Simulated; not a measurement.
# CH on Al(110), hollow start, 2x2 cell: work function, bands and core levels, part 3 of 5

Wanted: core-level shifts and unfolded surface bands for CH on Al(110), hollow start, 2x2 cell.

DFT, PBE, plane-wave PAW, default files, scalar-relativistic (the session's first sound run).

So far, work function, upper face (eV): step 2 (the clean face) 3.95; step 3 (relaxing the atoms) 3.83.

### 4. Bands by layer

This is the main run. States are solved along the surface zone's path and weighed by where they lie along the normal, since photoemission sees the top layers. The cell holds 4 small cells, so the bands are unfolded.

Contents of input.yaml:

```yaml
crystal:
  lattice:
    - [8.08, 0.0, 0.0]
    - [0.0, 5.713422792, 0.0]
    - [0.0, 0.0, 22.963422792]
  atoms:
    - { symbol: H, position: [0.3428495416, 0.25, 0.6437110803] }
    - { symbol: C, position: [0.4048964109, 0.25, 0.6011664272] }
    - { symbol: Al, position: [-0.008445468, -0.0021729718, 0.5715685638] }
    - { symbol: Al, position: [0.5186818291, -0.025051498, 0.5731047662] }
    - { symbol: Al, position: [-0.008445468, 0.5021729718, 0.5715685638] }
    - { symbol: Al, position: [0.5186818291, 0.525051498, 0.5731047662] }
    - { symbol: Al, position: [0.2588449701, 0.25, 0.5278536951] }
    - { symbol: Al, position: [0.7539119881, 0.25, 0.5099956525] }
    - { symbol: Al, position: [0.2499780304, 0.75, 0.5117857821] }
    - { symbol: Al, position: [0.75614757, 0.75, 0.5104250222] }
    - { symbol: Al, position: [0.0, 0.0, 0.451009046] }
    - { symbol: Al, position: [0.5, 0.0, 0.451009046] }
    - { symbol: Al, position: [0.0, 0.5, 0.451009046] }
    - { symbol: Al, position: [0.5, 0.5, 0.451009046] }
    - { symbol: Al, position: [0.25, 0.25, 0.388807704] }
    - { symbol: Al, position: [0.75, 0.25, 0.388807704] }
    - { symbol: Al, position: [0.25, 0.75, 0.388807704] }
    - { symbol: Al, position: [0.75, 0.75, 0.388807704] }
    - { symbol: Al, position: [0.0, 0.0, 0.326606363] }
    - { symbol: Al, position: [0.5, 0.0, 0.326606363] }
    - { symbol: Al, position: [0.0, 0.5, 0.326606363] }
    - { symbol: Al, position: [0.5, 0.5, 0.326606363] }
kpoints:
  mp_grid: { grid: [6, 8, 1] }
scf:
  occupations: { method: fermi_dirac, width: 0.05 }
  n_extra_bands: 26
hamiltonian:
  xc: pbe
  pseudopotentials: { kind: paw }
output:
  forces: true
  write_potential: true
  volumetric_format: []
  efg: { contact_densities: true }
  dos:
    projected:
      site_lists:
        adsorbate: [0, 1]
        layer_1: [2, 3, 4, 5]
        layer_2: [6, 7, 8, 9]
        layer_3: [10, 11, 12, 13]
        other_layers: [14, 15, 16, 17, 18, 19, 20, 21]
    de: 0.05
    e_range: [-30, 12]
    method: { smearing: { sigma: 0.15, scheme: gaussian } }
  eigenstates:
    kpoints:
      - [0.0, 0.0, 0.0]
      - [-0.125, 0.0, 0.0]
      - [-0.25, 0.0, 0.0]
      - [-0.375, 0.0, 0.0]
      - [0.5, 0.0, 0.0]
      - [0.375, 0.0, 0.0]
      # [... 9 more points ...]
      - [0.0, -0.2, 0.0]
      - [0.0, -0.1, 0.0]
    e_range: [-8.0, 4.0]
    unfold:
      supercell_matrix: [[2, 0, 0], [0, 2, 0], [0, 0, 1]]
      layers:
        axis: 3
        edges: [0.152416, 0.435458, 0.435558, 0.563675, 0.565195, 0.8179]
efield:
  axis: 3
  dipole_correction: true
```

On the command line:

```
$ dft run input.yaml --threads 4 --pin off --max-ram 12288MiB --backend cpu --events-out ev --progress --plain --runs-dir out
```

Numbers of over 12 decimals in the logs are rounded to 6 here.

What it wrote:

```text
[...]
Crystal: 22 atoms, lattice volume = 1060.094 Å³
Basis set: ecut = 420 eV, 20777 PW (Γ), exchange–correlation on 120×80×320 points (8 copies of the dense FFT grid, shifted against one another)
Bands: 59, of which v1, the nominal top of the filled ones, is band 33 counted from 1 (32 counted from 0)
Symmetry: 2 space group operations
[...]
k-points: 20 of 48 (time reversal used)
[...]
SCF iter   1: F=—  HF=-11010.850035 eV  |F-HF|=—  |Δ(HF+E_count)|=         —  Δρ=1.42e-3  dr2=3.76e-2  ethr=1.77e-3  p=0.012 e·Å  D=2.09e-3 V/Å  ΔV_dip=-0.05 eV  dr2_dipole=3.58e-4  V_vac-E_F(+/−)=3.92/3.97 eV  ⟨swp⟩=7.8  Hψ=6968  notcnv=0  defer=129
[...]
SCF iter   7: F=-11010.853002 eV  HF=-11010.853002 eV  |F-HF|=3.10e-8  |Δ(HF+E_count)|=   2.24e-7  Δρ=7.02e-7  dr2=1.31e-8  ethr=1.54e-10  p=0.028 e·Å  D=4.74e-3 V/Å  ΔV_dip=-0.11 eV  dr2_dipole=7.72e-10  V_vac-E_F(+/−)=3.86/3.97 eV  ⟨swp⟩=45.2  Hψ=14045  notcnv=0
SCF 1 converged in 7 iterations: F = -11010.853002 eV  dr2 = 1.31e-8
[...]
efield: sawtooth ramp at fractional position 0.9352 (kept from the solve that this one continues, or follows in the run), width 0.1000; the density the first Hamiltonian is built on has a dipole p = 0.028 e·Å; the dipole correction subtracts the counter field D = 4.74e-3 V/Å, which shifts the + side's vacuum level by -0.11 eV against the − side's; the planar-averaged density in the ramp window peaks in size at 9.6e-7 e/Å³
[...]
SCF converged after 7 iterations
Free energy (F): -11010.853002 eV
[...]
Internal energy: -11010.771829 eV  (E = F + TS)
E sigma→0 (E₀):  -11010.812416 eV
Entropy (-TS):   -0.081173 eV (-3.690 meV/atom)
Fermi energy:    -0.065405 eV
Dipole field:    D = 0.004755 V/Å  (p = 0.027855 e·Å, saw-weighted, corrected)
Work function:   Φ+ = 3.8629 eV   Φ− = 3.9721 eV
[...]
--- Forces (eV/Å), atoms counted from 1 ---
  atom   1  H      0.00547398     0.00000000    -0.00626586
  atom   2  C     -0.05816511     0.00000000    -0.00677116
  atom   3  Al    -0.00984462     0.01132806    -0.01856413
  atom   4  Al     0.04181275     0.00005766    -0.04610863
  atom   5  Al    -0.00984462    -0.01132806    -0.01856413
  atom   6  Al     0.04181275    -0.00005766    -0.04610863
  atom   7  Al    -0.02034772     0.00000000     0.00800959
  atom   8  Al     0.00880933     0.00000000    -0.00233789
  atom   9  Al    -0.05209184     0.00000000    -0.03845530
  atom  10  Al    -0.00206949     0.00000000     0.01861193
  atom  11  Al     0.22589209     0.08771011    -0.13816173
  atom  12  Al    -0.12695216     0.10458314    -0.01526204
  atom  13  Al     0.22589209    -0.08771011    -0.13816173
  atom  14  Al    -0.12695216    -0.10458314    -0.01526204
  atom  15  Al     0.01952972     0.00000000    -0.00086385
  atom  16  Al    -0.04608404     0.00000000    -0.17998007
  atom  17  Al    -0.07956483     0.00000000    -0.14211084
  atom  18  Al     0.00825560     0.00000000    -0.21596003
  atom  19  Al    -0.01578884    -0.10588600     0.20847601
  atom  20  Al    -0.00698639     0.02529390     0.29263399
  atom  21  Al    -0.01578884     0.10588600     0.20847601
  atom  22  Al    -0.00698639    -0.02529390     0.29263399
  max |Σ_I F_I| component: 9.65e-5 eV/Å
--- PAW observables at the nuclei: V_zz in 10²¹ V/m², potentials from the cell's mean, atoms counted from 1 ---
  atom   1  H  V_zz =    +2.911399   η = 0.0010   by run symmetry: allowed
            electrostatic potential = -34.086068 V   contact ρ = 3.111854 e/Å³
  atom   2  C  V_zz =    +0.534034   η = 0.6963   by run symmetry: allowed
            electrostatic potential = -407.335135 V   contact ρ = 868.015276 e/Å³
  atom   3  Al V_zz =    -1.389038   η = 0.9005   by run symmetry: allowed
            electrostatic potential = -1220.167543 V   contact ρ = 10090.060313 e/Å³
  atom   4  Al V_zz =    -6.416107   η = 0.3362   by run symmetry: allowed
            electrostatic potential = -1220.594095 V   contact ρ = 10086.722937 e/Å³
  atom   5  Al V_zz =    -1.389038   η = 0.9005   by run symmetry: allowed
            electrostatic potential = -1220.167543 V   contact ρ = 10090.060313 e/Å³
  atom   6  Al V_zz =    -6.416107   η = 0.3362   by run symmetry: allowed
            electrostatic potential = -1220.594095 V   contact ρ = 10086.722937 e/Å³
  atom   7  Al V_zz =    -2.950547   η = 0.0526   by run symmetry: allowed
            electrostatic potential = -1220.088968 V   contact ρ = 10085.505448 e/Å³
  atom   8  Al V_zz =    +0.381396   η = 0.8348   by run symmetry: allowed
            electrostatic potential = -1220.323607 V   contact ρ = 10087.031261 e/Å³
  atom   9  Al V_zz =    +0.442002   η = 0.6666   by run symmetry: allowed
            electrostatic potential = -1220.314249 V   contact ρ = 10087.105057 e/Å³
  atom  10  Al V_zz =    -0.705553   η = 0.0078   by run symmetry: allowed
            electrostatic potential = -1220.263760 V   contact ρ = 10086.806230 e/Å³
  atom  11  Al V_zz =    -0.966264   η = 0.5076   by run symmetry: allowed
            electrostatic potential = -1220.176661 V   contact ρ = 10086.716558 e/Å³
  atom  12  Al V_zz =    -0.945580   η = 0.0434   by run symmetry: allowed
            electrostatic potential = -1220.200144 V   contact ρ = 10086.390059 e/Å³
  atom  13  Al V_zz =    -0.966264   η = 0.5076   by run symmetry: allowed
            electrostatic potential = -1220.176661 V   contact ρ = 10086.716558 e/Å³
  atom  14  Al V_zz =    -0.945580   η = 0.0434   by run symmetry: allowed
            electrostatic potential = -1220.200144 V   contact ρ = 10086.390059 e/Å³
  atom  15  Al V_zz =    +1.132407   η = 0.6597   by run symmetry: allowed
            electrostatic potential = -1220.033373 V   contact ρ = 10087.519809 e/Å³
  atom  16  Al V_zz =    -0.435483   η = 0.7445   by run symmetry: allowed
            electrostatic potential = -1220.187059 V   contact ρ = 10087.060958 e/Å³
  atom  17  Al V_zz =    -0.478221   η = 0.5770   by run symmetry: allowed
            electrostatic potential = -1220.158652 V   contact ρ = 10086.671616 e/Å³
  atom  18  Al V_zz =    -0.572900   η = 0.4353   by run symmetry: allowed
            electrostatic potential = -1220.127843 V   contact ρ = 10087.108700 e/Å³
  atom  19  Al V_zz =    -1.590265   η = 0.7039   by run symmetry: allowed
            electrostatic potential = -1220.053236 V   contact ρ = 10090.769474 e/Å³
  atom  20  Al V_zz =    -1.610781   η = 0.6664   by run symmetry: allowed
            electrostatic potential = -1220.011790 V   contact ρ = 10090.730543 e/Å³
  atom  21  Al V_zz =    -1.590265   η = 0.7039   by run symmetry: allowed
            electrostatic potential = -1220.053236 V   contact ρ = 10090.769474 e/Å³
  atom  22  Al V_zz =    -1.610781   η = 0.6664   by run symmetry: allowed
            electrostatic potential = -1220.011790 V   contact ρ = 10090.730543 e/Å³
--- Band table (eV; the first three rows and the last of 20) ---
  k-point 0: bands = [... 29 lower, -1.0047, -0.9705, -0.7672, -0.4383, 0.0705, 0.3843, 0.4343, 0.6550, ... 22 higher]
  k-point 1: bands = [... 29 lower, -0.8270, -0.7032, -0.6520, -0.4620, -0.0903, 0.1134, 0.2848, 0.6177, ... 22 higher]
  k-point 2: bands = [... 29 lower, -0.7311, -0.5118, -0.4442, -0.3039, 0.0400, 0.2049, 0.3622, 0.5744, ... 22 higher]
  k-point 19: bands = [... 29 lower, -0.6308, -0.3819, -0.2068, -0.1472, 0.0580, 0.5997, 1.0639, 1.1696, ... 22 higher]
```

Wall time 32 s (4 threads of AMD EPYC 9R45, shared host); peak memory 2.5 GiB.

The column dr2 measures how far the density is from self-consistency, as an energy; F and HF (Harris–Foulkes) agree once it is small.

This step gave:

```yaml
free_energy: -11010.8530 eV
energy_at_zero_smearing: -11010.8124 eV
smearing_term_ts: 0.08117 eV
fermi_energy: -0.06540 eV
share_of_occupied_states_in_no_projected_shell: 0.0149 of the occupied states in the window
dos_at_the_fermi_level: 9.751 states/eV/cell
work_function_upper_face: 3.863 eV
work_function_lower_face: 3.972 eV
```

A(k,E), total over k along the path and E. Zero: Fermi level.

Ten even steps from '_' (0.04 eV⁻¹) to '@' (4.11 eV⁻¹), each cell a mean:
```
::----..::====------==--::------**..@@++::::....::::::..----..------::..::
::::::::==--::..::::--::--==------==%%++==--::....::::--::--::--==::::::::
________::::--::..::::====::--::--@@--==::::--::..::..::==--==::==________
________..++::--==----++------::##--**::++----**==::::::--::++==..________
______........--::::::----::::##------**----::--====--==..----++::::..____
::::--......==::::::::::====**++..----====++--::--====--::==::==--::::::::
::::::::::::--..........::##==..==::::::**::==::::====----::==....::::..::
..............--::::::==**::------..____::++==----....--------____....::..
________....::--++****++----::--::::......==--++--::::----++::....________
________......--==--::....==--..........::::**--++====----++::......______
....__................::--------............--++--==::==++--..::::::......
::::::::::..::..--------::..==::::..--::--::::====--**--++::::......::..::
....::--::--..--::........::..::::::......::::--**==--**::::..::..........
..........::----::::::::..__..::..::......__..::--##**++::::::..--::......
::..____....--........________..--......::::::--==++##----....::__..::::::
....__........________________::--..::::::::--::::==**::::--....::........
......::..::________________::__....--------::::++--..++::..--..__....::..
....==::--..____________..::______==........--++::..__..==::..--..____....
..::..::--::::......::::..______....----++++==..________----::::::--::....
--..__--..__....::....________..::__==--::..______________==--..--::::----
--..--______________________..::__--________________________==--..::::----
__==--____________________..::__::____________________________--==..______
```
Columns: k along the path (Å⁻¹) from 0 to 3.75 (not evenly spaced); rows upwards: E (eV) from -7.7 to 3.7.

A(k,E), top over k along the path and E. Zero: Fermi level.

Ten even steps from '0' (0.008 eV⁻¹) to '9' (0.714 eV⁻¹), each cell a mean:
```
4762479877654444415543213442342344434
5444464344435633336544322245342323455
1111334334465332362422422323645331111
1101233454544241532243475332434321111
1112211323232225333333235434233333111
3442113222223355124555334443233432333
2334333222212432334433311344411122322
2211222122233122321123321113322011222
1101112344433212221112353333332211111
1100121232122231121122345432222221101
1111222212212424222312223324432332221
3333312222233153225443222343433122333
1235442222223422221234443223332411111
2231134443343122232111123453233243212
2310123323210102421211235434412312332
2111211011010013222223321232231132222
2223120110101131114443323322212112232
2243211111012310032211232222122311012
1222333212332111221223321001212222211
3212111222211011202211100110121132223
2100000000000012010000000000001112222
0220000000000110000000000000000110000
```
Columns: k along the path (Å⁻¹) from 0 to 3.75 (not evenly spaced); rows upwards: E (eV) from -7.7 to 3.7.

A(k,E), middle over k along the path and E. Zero: Fermi level.

Ten even steps from '0' (0.01 eV⁻¹) to '9' (1.84 eV⁻¹), each cell a mean:
```
1110111010311222619411101110221222101
1001411001212323247422111112121231111
0000112111133231292321211111213140000
0000141222242221626232242111113210000
0001011322122216324722112222122521000
1111004111113354132433212331132421111
1111112111112641411172311232214101111
0000001311236223210015322112224000010
0000011345653323111114342223342100000
0000010233211431001112734332261100000
0000101111123321110101352323521111110
1111101033331031112121143352512011111
0011120321110102110111236336211200110
1110011211110002121100013646111121101
1100113000000001210111222482301101111
1001111000000002311111211572130111111
1112130000000010112221126316113001111
1132300000001100051111463102511210001
0211211111121000114467510000341122100
2103001111000000105421000000054121222
2130000000000011030000000000005411222
0430000000000110200000000000000452000
```
Columns: k along the path (Å⁻¹) from 0 to 3.75 (not evenly spaced); rows upwards: E (eV) from -7.7 to 3.7.

A(k,E), bottom over k along the path and E. Zero: Fermi level.

Values in eV⁻¹, 12 rows by 16 columns, each cell a mean:
```
0.57 0.49 0.64 0.37 0.48 0.65 0.75 0.94 1.02 0.47 0.40 0.53 0.66 0.53 0.57 0.51
0.15 0.21 0.65 0.55 0.69 0.75 0.65 1.10 0.80 0.73 0.58 0.45 0.67 0.76 0.25 0.15
0.21 0.29 0.39 0.60 0.54 0.71 0.86 0.68 0.91 0.80 0.85 0.84 0.63 0.86 0.41 0.26
0.57 0.53 0.49 0.36 0.39 0.87 0.81 0.50 0.67 0.81 0.67 0.76 0.65 0.53 0.43 0.52
0.18 0.15 0.32 0.84 1.00 0.76 0.62 0.47 0.33 0.79 0.69 0.57 0.92 0.34 0.15 0.19
0.21 0.22 0.27 0.45 0.36 0.46 0.51 0.23 0.28 0.61 0.85 0.72 0.76 0.37 0.34 0.25
0.41 0.53 0.43 0.36 0.39 0.33 0.41 0.38 0.42 0.41 0.82 0.94 0.53 0.35 0.31 0.36
0.35 0.25 0.52 0.48 0.36 0.20 0.25 0.45 0.29 0.32 0.75 1.12 0.45 0.34 0.40 0.35
0.31 0.29 0.30 0.07 0.07 0.08 0.26 0.39 0.54 0.65 0.57 0.70 0.55 0.29 0.32 0.34
0.31 0.58 0.22 0.07 0.10 0.29 0.15 0.45 0.45 0.47 0.40 0.14 0.53 0.54 0.26 0.23
0.41 0.30 0.30 0.35 0.32 0.10 0.17 0.33 0.54 0.29 0.05 0.03 0.32 0.50 0.60 0.49
0.55 0.26 0.03 0.03 0.03 0.11 0.30 0.22 0.04 0.03 0.02 0.01 0.04 0.49 0.40 0.42
```
Columns: k along the path (Å⁻¹) from 0 to 3.75 (not evenly spaced); rows upwards: E (eV) from -7.7 to 3.7.

Peaks of A(k,E) at the labelled points: for each region the eleven nearest the zero at most, each over 6 % of that point's highest, less those above the energy where the solved bands run out; weight and spread sum the levels within three half widths or 0.3 eV, so near peaks share levels. Peaks of the spectral function, the first 40 of 176 rows:

```tsv
point	weight on	E (eV)	A (1/eV)	weight near the peak	rms spread of levels (eV)
X	total	-4.6	1.347	0.634	0.136
X	total	-3.94	1.157	0.637	0.163
X	total	-3.38	1.02	0.63	0.157
X	total	-2.42	1.314	0.635	0.078
X	total	-1.96	1.044	0.836	0.225
X	total	-1.3	0.407	0.196	0.166
X	total	-0.36	0.706	0.29	0.127
X	total	0.14	1.453	0.741	0.146
X	total	0.82	1.691	0.898	0.129
X	total	1.9	0.338	0.158	0.127
X	total	3.02	1.626	0.999	0.171
X	top	-2.42	0.355	0.186	0.106
X	top	-1.96	0.216	0.198	0.214
X	top	-1.3	0.136	0.083	0.184
X	top	-0.9	0.135	0.112	0.249
X	top	-0.72	0.136	0.131	0.266
X	top	-0.38	0.184	0.089	0.154
X	top	0.14	0.321	0.147	0.118
X	top	0.82	0.407	0.21	0.112
X	top	1.88	0.105	0.054	0.136
X	top	2.1	0.108	0.054	0.136
X	top	3.02	0.532	0.335	0.179
X	middle	-4.6	0.401	0.181	0.119
X	middle	-3.94	0.39	0.208	0.15
X	middle	-3.38	0.343	0.208	0.153
X	middle	-2.44	0.342	0.165	0.071
X	middle	-1.96	0.278	0.207	0.226
X	middle	-1.3	0.095	0.045	0.161
X	middle	-0.36	0.181	0.073	0.124
X	middle	0.14	0.364	0.193	0.156
X	middle	0.82	0.472	0.254	0.131
X	middle	1.88	0.078	0.035	0.128
X	middle	3.02	0.298	0.186	0.18
X	bottom	-4.6	0.585	0.269	0.124
X	bottom	-3.94	0.488	0.263	0.159
X	bottom	-3.38	0.458	0.28	0.156
X	bottom	-2.42	0.617	0.283	0.056
X	bottom	-1.96	0.548	0.43	0.228
X	bottom	-1.32	0.174	0.068	0.126
X	bottom	-0.36	0.339	0.126	0.092
```

The DOS has structure finer than the step of the table below, so its rows give means over 0.5 eV, whole bins alone (the curve runs from -13.9 to 3.88 eV). Peaks (eV: height): total -3.33: 9.36, -2.33: 10.1, -0.93: 9.53, 1.38: 11.3; Al 3p -2.33: 7.34, -0.93: 6.31, 0.68: 7.58, 3.17: 8.67; Al 3s -4.83: 2.82, 0.07: 3.13, 0.97: 2.91, 3.27: 2.96; C 2p -3.33: 0.817, -2.83: 0.937, -2.33: 0.694, -1.73: 0.696; C 2s -11.93: 3.25.

The DOS by E, zero at the Fermi level; means over each step; values in states/eV/cell:

```tsv
E (eV)	total	Al 3p	Al 3s	C 2p	C 2s	H 1s
-13.0	0	0	0	0	0	0
-12.5	0.0435	0.00877	0.00740	3.0e-5	0.0211	0.00591
-12.0	3.75	0.819	0.560	0.00311	1.83	0.512
-11.5	0.208	0.0481	0.0277	1.9e-4	0.102	0.0285
-11.0	0.00164	3.9e-4	0.00118	7.2e-6	4.6e-5	1.5e-5
-10.5	1.01	0.312	0.655	0.00442	0.0228	0.00815
-10.0	2.06	0.900	1.10	0.00961	0.0275	0.0119
-9.5	2.06	1.11	0.902	0.0132	0.0190	0.0111
-9.0	2.32	1.35	0.920	0.0171	0.0118	0.00971
-8.5	3.91	2.21	1.56	0.0590	0.0335	0.0347
-8.0	4.31	2.54	1.57	0.104	0.0306	0.0492
-7.5	4.24	2.51	1.46	0.165	0.0224	0.0685
-7.0	4.56	2.71	1.45	0.268	0.0131	0.0988
-6.5	4.64	2.68	1.46	0.355	0.00387	0.112
-6.0	6.67	3.55	2.27	0.613	0.00472	0.184
-5.5	6.63	3.54	2.31	0.574	0.0115	0.136
-5.0	7.16	3.88	2.59	0.536	0.0187	0.0796
-4.5	6.25	3.52	2.16	0.435	0.0218	0.0422
-4.0	6.69	3.83	2.13	0.592	0.0246	0.0345
-3.5	7.87	4.65	2.34	0.716	0.0245	0.0306
-3.0	8.41	5.23	2.25	0.753	0.0229	0.0276
-2.5	9.41	6.54	2.00	0.669	0.0249	0.0253
-2.0	9.28	6.57	1.93	0.581	0.0235	0.0182
-1.5	7.75	5.51	1.58	0.465	0.0245	0.0101
-1.0	8.40	5.69	2.13	0.291	0.0277	0.00695
-0.5	8.04	5.36	2.08	0.252	0.0284	0.00871
0.0	9.20	5.66	2.79	0.228	0.0354	0.00786
0.5	9.96	6.71	2.51	0.161	0.0503	0.0230
1.0	10.9	7.33	2.72	0.148	0.0456	0.0230
1.5	10.8	7.14	2.60	0.144	0.0517	0.0160
2.0	9.84	6.62	2.15	0.120	0.0399	0.0200
2.5	10.9	7.10	2.34	0.173	0.0659	0.0219
3.0	12.3	7.77	2.46	0.132	0.0679	0.0258
3.5	13.4	7.74	2.53	0.135	0.0626	0.0587
```

This run's widths, added to any smearing of the DOS itself: Gaussian 0.6 eV, Lorentzian 0.1 eV plus 0.05 an eV of depth. Intensity against binding energy, zero at the Fermi level; values in % of the maximum within 13 eV:

```tsv
binding energy (eV)	21.2 eV	40.8 eV	100 eV	1486.7 eV	5414.7 eV
-1.0	1.75	1.95	2.30	2.67	2.61
-0.5	4.49	5.31	6.94	8.86	8.74
0.0	24.9	30.5	42.3	55.4	54.8
0.5	46.1	55.7	75.3	92.5	90.0
1.0	54.1	63.2	81.1	93.1	89.0
1.5	69.9	75.4	84.8	84.2	78.2
2.0	85.2	89.5	96.2	92.0	85.1
2.5	95.0	97.3	100.0	97.0	91.3
3.0	99.7	99.3	96.4	99.6	97.0
3.5	93.5	92.3	88.6	97.2	96.6
4.0	81.8	81.0	78.9	91.2	91.7
4.5	74.0	73.9	75.0	93.1	94.8
5.0	79.2	77.2	76.9	97.5	99.9
5.5	83.8	78.8	75.2	92.7	95.0
6.0	81.2	75.0	70.2	84.7	86.3
6.5	62.2	58.3	56.9	68.7	69.5
7.0	46.5	45.7	49.2	62.5	63.0
7.5	35.5	37.4	45.2	62.0	62.8
8.0	26.7	30.5	41.1	60.5	61.8
8.5	19.3	23.9	35.1	54.7	56.3
9.0	12.8	17.2	26.8	43.2	44.7
9.5	9.54	14.0	22.5	37.3	38.9
10.0	7.91	12.9	20.7	35.0	36.8
10.5	5.23	11.1	17.1	25.2	26.1
11.0	2.49	13.0	18.6	16.3	14.7
11.5	-	31.5	44.1	26.0	19.5
12.0	-	49.7	69.5	38.2	27.3
12.5	-	26.2	36.5	20.4	14.8
13.0	-	9.10	12.7	7.58	5.75
13.5	-	4.26	5.88	3.83	3.04
```

[end of part 3 of 5]

[Logs are printed without paths, hosts, clocks, repeated set-up lines and the standing remarks that a program may print on its own settings, such as how far it seeks lower states.]

[Hosts, paths, dates, database ids (printed as entryN), source tags and the programs' standing remarks are cut or masked in the printed files.]

[Maps of the electrostatic potential energy from the program leave out the sawtooth potential of an applied field or a dipole correction, so their vacuum need not be flat; work functions include it.]
